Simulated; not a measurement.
# Barriers and T(E) in SiC/AlN/ZrN, part 4 of 5

Wanted: barrier heights, local density of states and T(E) for SiC/AlN/ZrN. The semiconductor is SiC zinc blende(111), undoped, with its far face capped by hydrogen, and the metal is ZrN rock salt(111), with AlN zinc blende(111) between them (whole bilayers). After relaxation the nearest pair at the metal is Zr–Al at 3.25 Å, at a slant. The common net has a side of 3.097 Å, which strains the semiconductor by +0.0 %, the layer between by -0.5 % and the metal by -4.8 %, against typed lattice constants near PBE's. The first steps treat the bulk crystals alone.

PBE DFT, plane waves, PAW files (the session's first sound run).

So far, transmission at the Fermi level (a spin, zone mean): step 5 (T(E) from the semiconductor into the metal, atomic planes …) 0.00115. Also channels of the lower lead: step 5 0.0278.

**6. The contact's transmission, atomic planes in the barrier 6, gap between the electrodes 10.38 Å**

Level of this step: PBE DFT, plane waves, PAW files; ballistic transmission by layer matching between semi-infinite leads.

System of this step: SiC/AlN/ZrN. The cell holds 34 atoms: 7 C, 7 Si, 9 N, 3 Al, 7 Zr and 1 H. Cell: a = 3.097 Å, b = 3.097 Å, c = 57.780 Å, α = 90.0°, β = 90.0°, γ = 120.0°. Regions: left electrode, 14 atoms (7 C and 7 Si); barrier, 6 atoms (3 N and 3 Al); right electrode, 13 atoms (7 Zr and 6 N). Vacuum lies along c.

A thicker layer between them.

Input file input.yaml:

```yaml
crystal:
  lattice:
    - [3.097, 0.0, 0.0]
    - [-1.5485, 2.6820806755, 0.0]
    - [0.0, 0.0, 57.7797427804]
  atoms:
    - { symbol: C, position: [0.66666667, 0.33333333, 0.14018754] }
    - { symbol: Si, position: [0.0, 0.0, 0.1511275218] }
    - { symbol: C, position: [0.0, 0.0, 0.1839515359] }
    - { symbol: Si, position: [0.33333333, 0.66666667, 0.1948915178] }
    - { symbol: C, position: [0.33333333, 0.66666667, 0.2277155319] }
    - { symbol: Si, position: [0.66666667, 0.33333333, 0.2386555137] }
    - { symbol: C, position: [0.66666667, 0.33333333, 0.2714795279] }
    - { symbol: Si, position: [0.0, 0.0, 0.2824195097] }
    - { symbol: C, position: [0.0, 0.0, 0.3152435239] }
    - { symbol: Si, position: [0.33333333, 0.66666667, 0.3261835057] }
    - { symbol: C, position: [0.33333333, 0.66666667, 0.3590075199] }
    - { symbol: Si, position: [0.66666667, 0.33333333, 0.3699475017] }
    - { symbol: C, position: [0.66666667, 0.33333333, 0.4029823908] }
    - { symbol: Si, position: [0.0, 0.0, 0.4133654546] }
    - { symbol: "N", position: [0.0, 0.0, 0.4444803819] }
    - { symbol: Al, position: [0.33333333, 0.66666667, 0.4566406985] }
    - { symbol: "N", position: [0.33333333, 0.66666667, 0.488689699] }
    - { symbol: Al, position: [0.66666667, 0.33333333, 0.5008942034] }
    - { symbol: "N", position: [0.66666667, 0.33333333, 0.5330372531] }
    - { symbol: Al, position: [0.0, 0.0, 0.5461047551] }
    - { symbol: Zr, position: [0.33333333, 0.66666667, 0.5930942632] }
    - { symbol: "N", position: [0.66666667, 0.33333333, 0.6169230056] }
    - { symbol: Zr, position: [0.0, 0.0, 0.6402388622] }
    - { symbol: "N", position: [0.33333333, 0.66666667, 0.6641000034] }
    - { symbol: Zr, position: [0.66666667, 0.33333333, 0.6879611446] }
    - { symbol: "N", position: [0.0, 0.0, 0.7118222858] }
    - { symbol: Zr, position: [0.33333333, 0.66666667, 0.735683427] }
    - { symbol: "N", position: [0.66666667, 0.33333333, 0.7595445681] }
    - { symbol: Zr, position: [0.0, 0.0, 0.7834057093] }
    - { symbol: "N", position: [0.33333333, 0.66666667, 0.8072668505] }
    - { symbol: Zr, position: [0.66666667, 0.33333333, 0.8311279917] }
    - { symbol: "N", position: [0.0, 0.0, 0.8549891329] }
    - { symbol: Zr, position: [0.33333333, 0.66666667, 0.8788502741] }
    - { symbol: H, position: [0.66666667, 0.33333333, 0.1211497259] }
kpoints:
  mp_grid: { grid: [12, 12, 1] }
scf:
  occupations: { method: fermi_dirac, width: 0.1 }
  max_iter: 150
hamiltonian:
  xc: pbe
efield:
  axis: 3
  dipole_correction: true
output:
  transmission:
    kmesh: [18, 18]
    e_range: [-2.5, 2.5]
    de: 0.05
    leads: [[5, 7], [26, 28]]
  dos: { projected: true, e_range: [-6, 5], de: 0.05 }
  write_potential: true
  write_density: true
  volumetric_format: npy
```

Launch:

```sh
dft run input.yaml --threads 4 --pin off --max-ram 16384MiB --backend cpu --events-out ev --progress --plain --runs-dir out
```

Numbers of over 12 decimals in the logs are rounded to 6 here.

The program printed:

```text
[...]
Crystal: 34 atoms, lattice volume = 479.942 Å³
Basis set: ecut = 420 eV, 9337 PW (Γ)
Bands: 132, of which v1, the nominal top of the filled ones, is band 98 counted from 1 (97 counted from 0)
Symmetry: 6 space group operations
[...]
k-points: 19 of 144 (time reversal used)
[...]
SCF iter   1: F=—  HF=-40608.416490 eV  |F-HF|=—  |Δ(HF+E_count)|=         —  Δρ=1.01e-2  dr2=5.60e1  ethr=1.77e-3  p=-0.070 e·Å  D=-2.63e-2 V/Å  ΔV_dip=1.52 eV  dr2_dipole=4.68e0  V_vac-E_F(+/−)=5.30/3.86 eV  ⟨swp⟩=8.9  Hψ=12785  notcnv=0  defer=157
[...]
SCF iter  15: F=-40607.726469 eV  HF=-40607.726469 eV  |F-HF|=6.03e-8  |Δ(HF+E_count)|=   7.53e-9  Δρ=1.65e-6  dr2=4.59e-8  ethr=5.13e-11  p=-0.080 e·Å  D=-3.01e-2 V/Å  ΔV_dip=1.74 eV  dr2_dipole=3.11e-8  V_vac-E_F(+/−)=4.46/2.75 eV  ⟨swp⟩=21.5  Hψ=12958  notcnv=0
[...]
SCF 1 converged in 15 iterations: F = -40607.726469 eV  dr2 = 4.59e-8
[...]
transmission: 189 of 1887 steps passed
transmission: 378 of 1887 steps passed
[...]
transmission: 1887 of 1887 steps passed
[...]
SCF converged after 15 iterations
Free energy (F): -40607.726469 eV
[...]
Internal energy: -40607.514184 eV  (E = F + TS)
E sigma→0 (E₀):  -40607.620327 eV
Entropy (-TS):   -0.212285 eV (-6.244 meV/atom)
Fermi energy:    9.890584 eV
Dipole field:    D = -0.030204 V/Å  (p = -0.080112 e·Å, saw-weighted, corrected)
Work function:   Φ+ = 4.4611 eV (in doubt: plateau slope 1.9e-1 eV/Å)   Φ− = 2.7449 eV
[...]
--- Band table (eV; the first three rows and the last of 19) ---
  k-point 0: bands = [... 94 lower, 8.9194, 9.3308, 9.7415, 9.9497, 9.9497, 10.3120, 10.3120, 10.3660, ... 30 higher]
  k-point 1: bands = [... 94 lower, 8.9897, 9.3046, 9.5534, 9.9079, 10.1344, 10.1364, 10.4289, 10.4696, ... 30 higher]
  k-point 2: bands = [... 94 lower, 8.6846, 9.0486, 9.4455, 9.7561, 10.0786, 10.4604, 10.6403, 10.6796, ... 30 higher]
  k-point 18: bands = [... 94 lower, 9.7351, 9.8650, 10.9118, 10.9413, 10.9488, 11.0569, 11.2554, 11.5245, ... 30 higher]
--- Transmission ---
  basis      : 73 plane waves across, 51 finite elements along
  points     : 37, standing for a mesh of 18 x 18
[...]
channels       : 2.777778e-2 a spin
[...]
slowest decay  : 0.0725 /Å at (0.4444, 0.0556)
[...]
channels       : 1.148148e0 a spin
[...]
slowest decay  : 0.0687 /Å at (0.2778, 0.2778)
  junction   : crystal 0 to crystal 1, 16.95 to 42.33 Å
    transmission   : 3.156566e-4 a spin
[...]
```

It took 2.7 min on 4 threads of Arm Neoverse V2, shared host; peak memory 2.4 GiB; 10 min of CPU time.

Numbers from this step:

* free energy: -40607.7265 eV
* Fermi energy: 9.891 eV
* transmission at the Fermi level (a spin, zone mean): 3.16e-4
* potential step in the lower lead: 113.5 meV
* potential step in the upper lead: 40.2 meV

One spin. Transmission, zone mean against energy, zero at the Fermi level:

```tsv
energy (eV)	transmission, zone mean
-2.50	3.5e-5
-2.35	4.9e-5
-2.25	2.7e-5
-2.10	1.2e-4
-1.95	6.7e-5
-1.80	0
-1.70	0
-1.55	0
-1.40	0
-1.30	0
-1.15	0
-1.00	0
-0.90	0
-0.75	0
-0.60	0
-0.45	0
-0.35	0
-0.20	0
-0.05	1.7e-4
0.00	3.2e-4
0.05	4.4e-4
0.20	0.00259
0.35	0.0118
0.45	0.0368
0.60	0.0664
0.65	0.0945
0.75	0.0525
0.90	0.0264
1.00	0.0249
1.15	0.0171
1.30	0.0176
1.40	0.0186
1.55	0.0272
1.70	0.0368
1.80	0.0404
1.95	0.0497
2.10	0.0573
2.25	0.0682
2.35	0.0853
2.50	0.105
```

One spin. The open channels, zone mean by energy, zero at the Fermi level:

```tsv
energy (eV)	lower lead	upper lead
-2.400	0.824	0.231
-2.200	0.620	0.287
-2.000	0.435	0.417
-1.800	0.287	0.417
-1.600	0.0648	0.565
-1.400	0	0.620
-1.200	0	0.698
-1.000	0	0.772
-0.800	0	0.957
-0.600	0	0.994
-0.400	0	1.01
-0.200	0	1.09
0.000	0.0278	1.15
0.200	0.0648	1.35
0.400	0.120	1.48
0.600	0.176	1.52
0.800	0.213	1.57
1.000	0.306	1.59
1.200	0.343	1.5
1.400	0.361	1.65
1.600	0.472	1.69
1.800	0.565	1.69
2.000	0.602	1.77
2.200	0.639	1.92
2.400	0.843	1.87
```

Transmission over k1 and k2. At 0.0000 eV from the Fermi level.

Ten even steps from '0' (0.00 × 1e-2) to '9' (2.31 × 1e-2):
```
020000000200000000
000000000000000000
000000000000000000
000000000000000000
000000000000000000
000000000000000000
000000000000000000
000000000000000000
920000000000000002
000000000000000000
000000000000000000
000000000000000000
000000000000000000
000000000000000000
000000000000000000
000000000000000000
000000000200000002
900000000900000000
```
Columns: k1 (b1) from -0.5 to 0.444; rows upwards: k2 (b2) from -0.5 to 0.444.

Projected DOS an atom over height of the atomic layer and energy from the Fermi level. Layers: H C Si C Si C Si C Si C Si C Si C Si N Al N Al N Al Zr N Zr N Zr N Zr N Zr N Zr N Zr; projections on atoms miss part of the total, and the computed bands can run out at the top of the range; a column is the mean of 3 neighbouring layers, the last of those left over.

Values in states/eV, 22 rows by 12 columns, each cell a mean:
```
0.18 0.16 0.15 0.12 0.14 0.09 0.20 0.78 0.53 0.81 0.42 0.73
0.24 0.24 0.31 0.26 0.28 0.22 0.27 0.91 0.71 1.19 0.71 0.78
0.28 0.30 0.33 0.27 0.38 0.26 0.30 0.83 0.61 1.06 0.64 1.67
0.22 0.27 0.39 0.31 0.35 0.23 0.17 1.01 0.49 0.77 0.54 1.45
0.16 0.14 0.16 0.19 0.29 0.31 0.14 0.76 0.54 0.92 0.51 1.31
0.12 0.14 0.17 0.15 0.22 0.26 0.12 0.65 0.43 0.67 0.50 1.54
0.05 0.10 0.11 0.14 0.20 0.14 0.07 0.62 0.40 0.60 0.42 0.96
0.02 0.07 0.08 0.06 0.08 0.05 0.06 0.59 0.30 0.48 0.41 0.80
0.01 0.04 0.06 0.06 0.11 0.06 0.18 0.65 0.30 0.45 0.32 0.77
0.00 0.01 0.02 0.03 0.05 0.03 0.06 0.49 0.25 0.44 0.25 1.67
0.00 0.00 0.01 0.01 0.03 0.01 0.03 0.35 0.25 0.31 0.16 1.65
0.00 0.00 0.00 0.00 0.00 0.01 0.14 0.53 0.21 0.30 0.17 1.20
0.02 0.01 0.00 0.00 0.00 0.01 0.30 0.52 0.14 0.20 0.18 0.86
0.13 0.14 0.08 0.06 0.01 0.02 0.20 0.38 0.11 0.15 0.16 0.49
0.21 0.38 0.27 0.30 0.05 0.02 0.19 0.16 0.10 0.11 0.10 0.18
0.31 0.62 0.42 0.51 0.16 0.07 0.39 0.04 0.05 0.05 0.04 0.04
0.33 0.63 0.41 0.64 0.34 0.34 0.45 0.09 0.21 0.15 0.14 0.06
0.34 0.64 0.47 0.64 0.46 0.69 0.49 0.31 0.51 0.35 0.44 0.20
0.32 0.62 0.49 0.56 0.44 0.84 0.59 0.61 0.82 0.66 0.80 0.38
0.30 0.59 0.46 0.60 0.48 0.76 0.34 1.16 1.69 1.35 1.64 0.59
0.35 0.45 0.34 0.49 0.44 0.88 0.41 1.06 1.16 0.97 1.37 0.49
0.38 0.33 0.34 0.41 0.40 0.54 0.28 0.68 0.76 0.65 0.85 0.33
```
Columns: height of the atomic layer (Å) from 7.94 to 50.8 (not evenly spaced); rows upwards: energy from the Fermi level (eV) from -6 to 5.

The semiconductor's channels close between -1.55 and -0.15 eV. In the worse lead the potential repeats within 114 meV, which the program flags as too much for a lead, so a field runs through the lead, as a polar stacking gives, or the lead is short. At one or more of this run's solves the program warned of density in the dipole ramp over its bound, where dipole, forces and levels can be off.

**7. T(E) from the semiconductor into the metal, atomic planes in the barrier 8, gap between the electrodes 12.95 Å**

System of this step: SiC/AlN/ZrN. The cell holds 36 atoms: 7 C, 7 Si, 10 N, 4 Al, 7 Zr and 1 H. Cell: a = 3.097 Å, b = 3.097 Å, c = 60.342 Å, α = 90.0°, β = 90.0°, γ = 120.0°. Regions: left electrode, 14 atoms (7 C and 7 Si); barrier, 8 atoms (4 N and 4 Al); right electrode, 13 atoms (7 Zr and 6 N). Vacuum lies along c.

A thicker layer between them.

Input file input.yaml:

```yaml
crystal:
  lattice:
    - [3.097, 0.0, 0.0]
    - [-1.5485, 2.6820806755, 0.0]
    - [0.0, 0.0, 60.342133048]
  atoms:
    - { symbol: C, position: [0.66666667, 0.33333333, 0.1342345653] }
    - { symbol: Si, position: [0.0, 0.0, 0.1447099878] }
    - { symbol: C, position: [0.0, 0.0, 0.1761401511] }
    - { symbol: Si, position: [0.33333333, 0.66666667, 0.1866155735] }
    - { symbol: C, position: [0.33333333, 0.66666667, 0.2180457368] }
    - { symbol: Si, position: [0.66666667, 0.33333333, 0.2285211593] }
    - { symbol: C, position: [0.66666667, 0.33333333, 0.2599513226] }
    - { symbol: Si, position: [0.0, 0.0, 0.270426745] }
    - { symbol: C, position: [0.0, 0.0, 0.3018569083] }
    - { symbol: Si, position: [0.33333333, 0.66666667, 0.3123323308] }
    - { symbol: C, position: [0.33333333, 0.66666667, 0.3437624941] }
    - { symbol: Si, position: [0.66666667, 0.33333333, 0.3542379165] }
    - { symbol: C, position: [0.66666667, 0.33333333, 0.3858700001] }
    - { symbol: Si, position: [0.0, 0.0, 0.3958121537] }
    - { symbol: "N", position: [0.0, 0.0, 0.4256058054] }
    - { symbol: Al, position: [0.33333333, 0.66666667, 0.4372497419] }
    - { symbol: "N", position: [0.33333333, 0.66666667, 0.467937802] }
    - { symbol: Al, position: [0.66666667, 0.33333333, 0.4796240499] }
    - { symbol: "N", position: [0.66666667, 0.33333333, 0.5104021654] }
    - { symbol: Al, position: [0.0, 0.0, 0.5220884134] }
    - { symbol: "N", position: [0.0, 0.0, 0.5528665289] }
    - { symbol: Al, position: [0.33333333, 0.66666667, 0.5653791277] }
    - { symbol: Zr, position: [0.66666667, 0.33333333, 0.6103732563] }
    - { symbol: "N", position: [0.0, 0.0, 0.6331901264] }
    - { symbol: Zr, position: [0.33333333, 0.66666667, 0.6555158899] }
    - { symbol: "N", position: [0.66666667, 0.33333333, 0.6783637829] }
    - { symbol: Zr, position: [0.0, 0.0, 0.7012116759] }
    - { symbol: "N", position: [0.33333333, 0.66666667, 0.7240595689] }
    - { symbol: Zr, position: [0.66666667, 0.33333333, 0.746907462] }
    - { symbol: "N", position: [0.0, 0.0, 0.769755355] }
    - { symbol: Zr, position: [0.33333333, 0.66666667, 0.792603248] }
    - { symbol: "N", position: [0.66666667, 0.33333333, 0.815451141] }
    - { symbol: Zr, position: [0.0, 0.0, 0.8382990341] }
    - { symbol: "N", position: [0.33333333, 0.66666667, 0.8611469271] }
    - { symbol: Zr, position: [0.66666667, 0.33333333, 0.8839948201] }
    - { symbol: H, position: [0.66666667, 0.33333333, 0.1160051799] }
kpoints:
  mp_grid: { grid: [12, 12, 1] }
scf:
  occupations: { method: fermi_dirac, width: 0.1 }
  max_iter: 150
hamiltonian:
  xc: pbe
efield:
  axis: 3
  dipole_correction: true
output:
  transmission:
    kmesh: [18, 18]
    e_range: [-2.5, 2.5]
    de: 0.05
    leads: [[5, 7], [28, 30]]
  dos: { projected: true, e_range: [-6, 5], de: 0.05 }
  write_potential: true
  write_density: true
  volumetric_format: npy
```

The program printed:

```text
[...]
Crystal: 36 atoms, lattice volume = 501.226 Å³
Basis set: ecut = 420 eV, 9729 PW (Γ)
Bands: 138, of which v1, the nominal top of the filled ones, is band 102 counted from 1 (101 counted from 0)
Symmetry: 6 space group operations
[...]
k-points: 19 of 144 (time reversal used)
[...]
points     : 37, standing for a mesh of 18 x 18
[...]
channels       : 2.777778e-2 a spin
[...]
slowest decay  : 0.0730 /Å at (0.4444, 0.0556)
[...]
channels       : 1.148148e0 a spin
[...]
slowest decay  : 0.0685 /Å at (0.2778, 0.2778)
  junction   : crystal 0 to crystal 1, 16.95 to 44.89 Å
    transmission   : 9.107196e-5 a spin
[...]
[key lines of the parts left out:]
SCF converged after 15 iterations
Free energy (F): -41531.886878 eV
Fermi energy:    9.878987 eV
Dipole field:    D = -0.028694 V/Å  (p = -0.079482 e·Å, saw-weighted, corrected)
Work function:   Φ+ = 4.4262 eV (in doubt: plateau slope 3.5e-1 eV/Å)   Φ− = 2.7515 eV
```

Wall time 2.9 min (4 threads); peak memory 2.6 GiB.

The semiconductor's channels close between -1.55 and -0.10 eV. In the worse lead the potential repeats within 113 meV, which the program flags as too much for a lead, so a field runs through the lead, as a polar stacking gives, or the lead is short. At one or more of this run's solves the program warned of density in the dipole ramp over its bound, where dipole, forces and levels can be off.

**8. Side by side**

Times are for 4 threads of Arm Neoverse V2, shared host. The series side by side:

```tsv
no.	gap between the electrodes (Å)	potential step in the lower lead (meV)	time	memory (GiB)
1	7.82	105.3	2.4 min	2.2
2	10.38	113.5	2.7 min	2.4
3	12.95	113.2	2.9 min	2.6
```

The runs together. Table of transmission, zone mean by energy, zero at the Fermi level:

```tsv
energy (eV)	7.82	10.38	12.95
-2.50	2.8e-4	3.5e-5	6.0e-6
-2.35	4.5e-4	4.9e-5	7.1e-6
-2.15	1.4e-4	1.2e-5	1.4e-6
-2.00	0.00200	1.3e-4	1.3e-5
-1.80	0	0	0
-1.65	0	0	0
-1.45	0	0	0
-1.30	0	0	0
-1.10	0	0	0
-0.95	0	0	0
-0.80	0	0	0
-0.60	0	0	0
-0.45	0	0	0
-0.25	0	0	0
-0.10	4.9e-4	1.2e-4	3.2e-5
0.00	0.00115	3.2e-4	9.1e-5
0.10	0.00366	0.00111	3.2e-4
0.25	0.00910	0.00394	0.00126
0.45	0.0340	0.0368	0.0206
0.60	0.0591	0.0664	0.0454
0.65	0.0680	0.0945	0.0577
0.80	0.0728	0.0501	0.0319
0.95	0.0723	0.0287	0.0177
1.10	0.0422	0.0186	0.0144
1.30	0.0366	0.0176	0.0178
1.45	0.0299	0.0183	0.0215
1.65	0.0621	0.0332	0.0294
1.80	0.0571	0.0404	0.0321
1.85	0.0732	0.0442	0.0306
2.00	0.0586	0.0516	0.0339
2.15	0.0649	0.0587	0.0401
2.35	0.0872	0.0853	0.0468
2.45	0.126	0.0929	0.0469
2.50	0.109	0.105	0.0464
```

(Continued in part 5 of 5.)

[Logs are printed without paths, hosts, clocks, repeated set-up lines and the standing remarks that a program may print on its own settings, such as how far it seeks lower states.]

[Hosts, paths, dates, database ids (printed as entryN), source tags and the programs' standing remarks are cut or masked in the printed files.]
